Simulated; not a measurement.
## K2Tl2SO: complex band structure: relaxing the new crystal

r2SCAN DFT, plane waves, PAW files.

The structure was built from a prototype and need not be the compound's stable phase.

Symmetry: Cm, No. 8, monoclinic system. The conventional cell has a = 13.224 Å, b = 3.700 Å, c = 6.385 Å, α = 90.00°, β = 106.93°, γ = 90.00°. Nearest to K lie 2 O at 2.72 Å and 1 S at 2.77 Å. Nearest to K lie 2 S at 2.72 Å and 1 O at 2.77 Å. Nearest to Tl lie 1 O at 2.39 Å and 2 S at 2.48 Å. Nearest to Tl lie 1 S at 2.39 Å and 2 O at 2.48 Å. Nearest to O lie 3 Tl at 2.39 to 2.48 Å and 3 K at 2.72 to 2.77 Å. S has 3 Tl at 2.39 to 2.48 Å and 3 K at 2.72 to 2.77 Å nearest. It derives from KTlO. S for part of the O in the KTlO structure of space group C2/m. Farther neighbours and most contacts between anions are not listed.

Relaxation path:

```
step  energy less that of the first step (eV)  largest force component (eV/Å)  pressure (GPa)  volume (Å³)
   1                                   0.0000                          3.0549            9.30       149.46
   2                                  -1.2235                          0.6668            2.22       157.16
   3                                  -1.4862                          0.4692            0.91       171.30
   4                                  -1.5430                          0.1363            0.23       170.88
   5                                  -1.5501                          0.1521            0.10       168.21
   6                                  -1.5629                          0.0222           -0.02       170.01
   7                                  -1.5633                          0.0080            0.00       169.85
  8*                                  -1.5667                          0.0077            0.02       169.85
```

Relaxation steps marked * repeat the geometry before them on a plane-wave basis chosen anew for their cell, so energy and pressure can jump there.

Forces are held to the 2 operations that the run works with; a distortion that breaks them can't arise in this run.

```
     cell as run  before   after   change
           a (Å)   6.866   6.921   +0.8 %
           b (Å)   6.866   6.921   +0.8 %
           c (Å)   6.385   7.009   +9.8 %
           α (°)  106.28  109.80   +3.3 %
           β (°)  106.28  109.80   +3.3 %
           γ (°)   31.27   32.73   +4.7 %
volume (Å³/atom)   24.91   28.31  +13.6 %
```

The atoms that moved most (Å, as changes of fractional coordinates times the final cell):

```
atom      dx     dy      dz  length
 Tl3   0.218  0.000  -0.262   0.341
  K1  -0.085  0.000   0.283   0.296
  K2  -0.194  0.000   0.193   0.273
 Tl4   0.052  0.000  -0.233   0.238
  S6   0.057  0.000   0.065   0.086
  O5  -0.048  0.000  -0.045   0.066
```

The relaxed structure:

```cif
data_structure
_symmetry_space_group_name_H-M 'P 1'
_symmetry_Int_Tables_number 1
_cell_length_a 6.9211
_cell_length_b 6.9211
_cell_length_c 7.0089
_cell_angle_alpha 109.804
_cell_angle_beta 109.804
_cell_angle_gamma 32.734
_cell_volume 169.85
loop_
_atom_site_label
_atom_site_type_symbol
_atom_site_fract_x
_atom_site_fract_y
_atom_site_fract_z
_atom_site_occupancy
K1 K 0.87079 0.87079 0.69514 1
K2 K 0.11964 0.11964 0.37528 1
Tl3 Tl 0.37280 0.37280 0.11373 1
Tl4 Tl 0.63556 0.63556 0.81284 1
O5 O 0.24528 0.24528 0.77592 1
S6 S 0.75593 0.75593 0.22709 1
```

Numbers from this step:

```yaml
free_energy: -27479.6014 eV
fermi_energy: 5.910 eV
pressure: 0.01596 GPa
```

What was run to get this?

The system, level and task follow from the heading and the kind of results. Meshes, cutoffs and thresholds can't be read from the results; these are the ones that the run used.

Contents of input.yaml:

```yaml
crystal:
  lattice:
    - [6.6121106413, -1.8502211313, 0.0]
    - [6.6121106413, 1.8502211313, 0.0]
    - [-1.8591344739, 0.0, 6.1084970309]
  atoms:
    - { symbol: K, position: [0.87030256, 0.87030256, 0.65264148] }
    - { symbol: K, position: [0.12969744, 0.12969744, 0.34735852] }
    - { symbol: Tl, position: [0.36261797, 0.36261797, 0.15210824] }
    - { symbol: Tl, position: [0.63738203, 0.63738203, 0.84789176] }
    - { symbol: O, position: [0.2500569, 0.2500569, 0.78318625] }
    - { symbol: S, position: [0.7499431, 0.7499431, 0.21681375] }
kpoints:
  mp_grid: { grid: [6, 6, 4] }
scf:
  occupations: { method: gaussian, width: 0.03 }
hamiltonian:
  xc: r2scan
output:
  forces: true
  stress: true
relax:
  f_tol: 0.02
  max_steps: 60
  cell: {}
```

The run is started by

```bash
> dft run input.yaml --threads 2 --pin off --max-ram 4096MiB --backend cpu --events-out ev --progress --plain --runs-dir out
```

Run time: 14 min on 2 threads of Arm Neoverse N1, overloaded host (cell relaxation, r2SCAN, K2Tl2SO, 6 atoms, k-mesh 6×6×4, cutoff 500 eV).

[Logs are printed without paths, hosts, clocks, repeated set-up lines and the standing remarks that a program may print on its own settings, such as how far it seeks lower states.]

[Hosts, paths, dates, database ids (printed as entryN), source tags and the programs' standing remarks are cut or masked in the printed files.]
